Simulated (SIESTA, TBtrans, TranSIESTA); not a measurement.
# Transport through Ti chain with one C atom in line, part 5 of 5

How does Ti chain with one C atom in line carry current as the voltage rises? The current runs along the third cell vector; the first and last atoms are layers of the leads.

SIESTA 5.4.2, TranSIESTA 5.4.2 and TBtrans 5.4.2; PBE, numerical atomic orbitals (DZP), PseudoDojo norm-conserving files converted to PSML; Green functions with half-infinite leads (the session's first sound run).

So far, transmission at the Fermi level: step 4 (T(E) at 0 V, case first run) 2.40; step 6 (bias -0.3 V) 2.39; step 8 (bias -0.6 V) 2.34; step 11 (bias -0.9 V) 2.24.

## (14) The junction at zero bias: eta = 0.001 and pseudo = "dojo-sr-pbe-0.5-standard"

This step: PBE, numerical atomic orbitals (DZP), PseudoDojo norm-conserving files converted to PSML; open system by non-equilibrium Green functions (TranSIESTA 5.4.2).

Changed here: eta 0.001 eV, files dojo-sr-pbe-0.5-standard. The broadening keeps the self-energies finite; too much of it smears T(E).

DEV.fdf reads:

```
SystemLabel DEV
NumberOfAtoms 13
NumberOfSpecies 2
%block ChemicalSpeciesLabel
  1 22 Ti
  2 6 C
%endblock ChemicalSpeciesLabel
LatticeConstant 1.0 Ang
%block LatticeVectors
  9.000000 0.000000 0.000000
  0.000000 9.000000 0.000000
  0.000000 0.000000 28.698200
%endblock LatticeVectors
AtomicCoordinatesFormat Ang
%block AtomicCoordinatesAndAtomicSpecies
  4.500000 4.500000 1.150000 1
  4.500000 4.500000 3.450000 1
  4.500000 4.500000 5.750000 1
  4.500000 4.500000 8.050000 1
  4.500000 4.500000 10.350000 1
  4.500000 4.500000 12.650000 1
  4.500000 4.500000 14.349100 2
  4.500000 4.500000 16.048200 1
  4.500000 4.500000 18.348200 1
  4.500000 4.500000 20.648200 1
  4.500000 4.500000 22.948200 1
  4.500000 4.500000 25.248200 1
  4.500000 4.500000 27.548200 1
%endblock AtomicCoordinatesAndAtomicSpecies
XC.Functional GGA
XC.Authors PBE
PAO.BasisSize DZP
PAO.EnergyShift 0.01 Ry
PAO.SplitNorm 0.15
Mesh.Cutoff 300 Ry
ElectronicTemperature 300 K
Spin non-polarized
MaxSCFIterations 200
SCF.MustConverge true
SCF.DM.Tolerance 0.002
SCF.H.Tolerance 0.03 eV
TS.SCF.DM.Tolerance 0.0001
TS.SCF.H.Tolerance 2.205e-04 Ry
SCF.Mixer.Method Pulay
SCF.Mixer.Weight 0.1
SCF.Mixer.History 10
WriteMullikenPop 1
%block kgrid.MonkhorstPack
  1 0 0 0.0
  0 1 0 0.0
  0 0 6 0.0
%endblock kgrid.MonkhorstPack
%block TS.Elecs
  Left
  Right
%endblock TS.Elecs
%block TS.Elec.Left
  HS ELEC.TSHS
  DM-init bulk
  chemical-potential Left
  semi-inf-direction -A3
  electrode-position 1
  bulk true
  Eta 0.001 eV
  Out-of-core true
  tbt.Out-of-core false
%endblock TS.Elec.Left
%block TS.Elec.Right
  HS ELEC.TSHS
  DM-init bulk
  chemical-potential Right
  semi-inf-direction +A3
  electrode-position end -1
  bulk true
  Eta 0.001 eV
  Out-of-core true
  tbt.Out-of-core false
%endblock TS.Elec.Right
%block TS.ChemPots
  Left
  Right
%endblock TS.ChemPots
%block TS.ChemPot.Left
  mu V/2
  contour.eq
    begin
      C-Left
      T-Left
    end
%endblock TS.ChemPot.Left
%block TS.Contour.C-Left
  part circle
  from -80.0 eV + V/2 to -10 kT + V/2
  points 40
  method g-legendre
%endblock TS.Contour.C-Left
%block TS.Contour.T-Left
  part tail
  from prev to inf
  points 10
  method g-fermi
%endblock TS.Contour.T-Left
%block TS.ChemPot.Right
  mu -V/2
  contour.eq
    begin
      C-Right
      T-Right
    end
%endblock TS.ChemPot.Right
%block TS.Contour.C-Right
  part circle
  from -80.0 eV - V/2 to -10 kT - V/2
  points 40
  method g-legendre
%endblock TS.Contour.C-Right
%block TS.Contour.T-Right
  part tail
  from prev to inf
  points 10
  method g-fermi
%endblock TS.Contour.T-Right
TS.Elecs.Neglect.Principal true
TS.Contours.Eq.Pole 2.5 eV
%block TS.Contours.nEq
  neq
%endblock TS.Contours.nEq
%block TS.Contour.nEq.neq
  part line
  from -|V|/2 - 5 kT to |V|/2 + 5 kT
  delta 0.02 eV
  method mid-rule
%endblock TS.Contour.nEq.neq
SaveElectrostaticPotential true
DM.UseSaveDM true
SolutionMethod transiesta
TS.Voltage 0 eV
TS.SCF.dQ.Converge false
TS.Contours.nEq.Eta 0.005 eV
```

Command:

```console
OMP_NUM_THREADS=1 mpirun -n 2 siesta DEV.fdf > main.v0.scf0.out
```

Log:

```text
[...]
initatomlists: Number of atoms, orbitals, and projectors:     13   241   224
siesta: k-grid: Number of k-points = 4
ts: Voltage                                         =    0.0000 Volts
Attempting to read DM, EDM from TSDE file... Failed...
Attempting to read DM from file... Failed...
InitMesh: MESH = 96 x 96 x 300 = 2764800
[...]
iscf     Eharris(eV)        E_KS(eV)     FreeEng(eV)     dDmax    Ef(eV) dHmax(eV)
[...]
ts-scf:   12   -24795.866412   -24795.839344   -24795.839344  0.001110 -2.918114  0.060096
[...]
ts-q:    51.120    46.996     0.940    46.996     0.940 -0.493E-02
ts-scf:   15   -24795.813151   -24795.813837   -24795.813837  0.000050 -2.918114  0.000407
[...]
SCF Convergence by DM+H criterion
max |DM_out - DM_in|         :     0.0000502840
max |H_out - H_in|      (eV) :     0.0004067335
     Q(TS) - Q(dev)          :    -0.0049254006
SCF cycle converged after 15 iterations
Total charge                  [Q]  :    147.99507
Excess charge                [dQ]  : -4.92540E-03
siesta:         Total =  -19486.303543
siesta:         Fermi =      -2.918114
dhscf: Vacuum level (max, mean) =    0.194017   -0.144232 eV
Job completed
```

It took 67 s on 2 MPI ranks of Arm Neoverse V1, shared host; peak memory 0.76 GiB.

This step gave:

- excess charge of the open region: -0.00493 e

The open region is not held to a fixed charge; it ends 0.0049 electron under neutrality, which is small. The largest force on an atom between the electrode layers and over 3 Å from them is 4.0 eV/Å, so this geometry lies far from its minimum at this level.

## (15) T(E) at 0 V: eta = 0.001 and pseudo = "dojo-sr-pbe-0.5-standard"

This step: PBE, numerical atomic orbitals (DZP), PseudoDojo norm-conserving files converted to PSML; open system by non-equilibrium Green functions (TBtrans 5.4.2).

TBT.fdf reads:

```
TS.Voltage 0 eV
%block TBT.k
  1 0 0 0.0
  0 1 0 0.0
  0 0 1 0.0
%endblock TBT.k
%block TBT.Contour.line
  from -2.0125 eV to 2.0125 eV
  delta 0.025 eV
  method mid-rule
%endblock TBT.Contour.line
TBT.T.Bulk true
TBT.DOS.Gf true
TBT.T.Eig 3
TBT.Elecs.Eta 0.001 eV
TBT.DOS.A true
TBT.Current.Orb true
%include DEV.fdf
```

Command:

```console
OMP_NUM_THREADS=1 mpirun -n 2 tbtrans TBT.fdf > main.v0.tbt0.out
```

Log:

```text
[set-up: chosen lines alone; mixer, timer, moment and ruler lines and repeats of a warning are left out throughout]
                           *  WELCOME TO TBtrans  *
reinit: Reading from file TBT.fdf
reinit: System Label: DEV
tbt: Number of transport k-points = 1
tbt: Electronic temperature (reference)             =  300.0000 K
tbt: No applied bias
tbt:           >> Electrodes <<
tbt: >> Left
tbt:   Chemical shift                               =    0.000000 eV
tbt:   Electronic temperature                       =  300.000000 K
[...]
tbt:   Chemical shift                               =    0.000000 eV
tbt:   Electronic temperature                       =  300.000000 K
tbt:   Electrode self-energy imaginary Eta          =  0.1000E-02 eV
ts:              >> TBtrans contour <<
 Left principal cell is perfect!
 Right principal cell is perfect!
Region (5): [A]-device
  [ 5 -- 9 ]
  [ 1 -- 4 ]
  [ 5 -- 8 ]
  [ 10 -- 13 ]
  [ 6 -- 9 ]
Region (2): [TRI] device region
tbt: [memory] sum of electrode and sparse: 1.199 MB
tbt: Estimated file size of DEV.TBT.nc: 4.346 MB
[...]
Currents (ensure entire Fermi function window):
Left -> Right, V [V] / I [A]:  0.00000     V /  0.00000     A
Left -> Right, V [V] / P [W]:  0.00000     V /  0.00000     W
```

It took 4.3 s on 2 MPI ranks; peak memory 0.2 GiB.

Numbers from this step:

| Item | Value |
| --- | --- |
| transmission at the Fermi level | 2.396 |
| open channels of the lead | 3.984 |
| conductance | 2.450 G₀ |
| thermopower | -4.819 μV/K |

One spin. Table of transmission by energy, zero at the Fermi level:

```
energy (eV)  transmission
     -2.000         0.455
     -1.800         0.399
     -1.600         0.306
     -1.400         0.190
     -1.200         0.853
     -1.000          1.20
     -0.800          1.67
     -0.600          1.97
     -0.400          2.17
     -0.200          2.30
      0.000          2.40
      0.200          2.62
      0.325          2.62
      0.400          2.62
      0.600          2.59
      0.800          2.50
      1.000          1.01
      1.200          1.00
      1.400          1.00
      1.600          1.01
      1.800          1.02
      2.000          1.02
```

The conductance is 2.45 G0, within 0.5 % of that of the case first run.

## (16) Current against voltage, case eta 0.001 eV, files …

This step: PBE, numerical atomic orbitals (DZP), PseudoDojo norm-conserving files converted to PSML; open system by non-equilibrium Green functions (SIESTA post-processed).

Table of current through one cell, both spins by bias:

```
bias (V)  self-consistent (μA)  from the zero-bias transmission (μA)
   0.000                     0                                     0
  -0.300                 -55.7                                 -57.3
  -0.600                  -110                                  -114
```

## (17) Summary of results

* conductance, first run: 2.45 G₀
* conductance, eta 0.001 eV, files dojo-sr-pbe-0.5-standard: 2.45 G₀
* current at -0.9 V, first run: -156 μA
* current at -0.6 V, eta 0.001 eV, files dojo-sr-pbe-0.5-standard: -110 μA

In words: The junction conducts 2.45 G0 at zero bias and carries -156 μA at -0.9 V. In the case first run the junction passes 51 % of what the lead's channels allow (their thermal mean is 4.76). At -0.9 V the self-consistent current is 0.92 times what the zero-bias transmission gives. The geometry stands as built, unrelaxed; at zero bias the first case bears forces up to 4.0 eV/Å on atoms away from the electrode layers. No spin polarisation was allowed, although thin structures of Ti can carry moments. A band edge of the lead lies within 0.04 eV of the Fermi level in the cases first run and eta 0.001 eV, files dojo-sr-pbe-0.5-standard, so small shifts move those values. The leads are evenly spaced chains of single atoms, an idealisation: real ones can dimerise or buckle, and some carry moments. Of the session's 18 records, 5 are not shown: repeated electrode runs and relaxations, cycles of the same form as earlier ones, some side tests of settings, or summaries that rest on unsound runs.

[Logs are printed without paths, hosts, clocks, repeated set-up lines and the standing remarks that a program may print on its own settings, such as how far it seeks lower states.]

[Hosts, paths, dates, database ids (printed as entryN), source tags and the programs' standing remarks are cut or masked in the printed files.]

[The hand estimate by Mott's formula is printed only where it lies within 25 % of the full integral.]
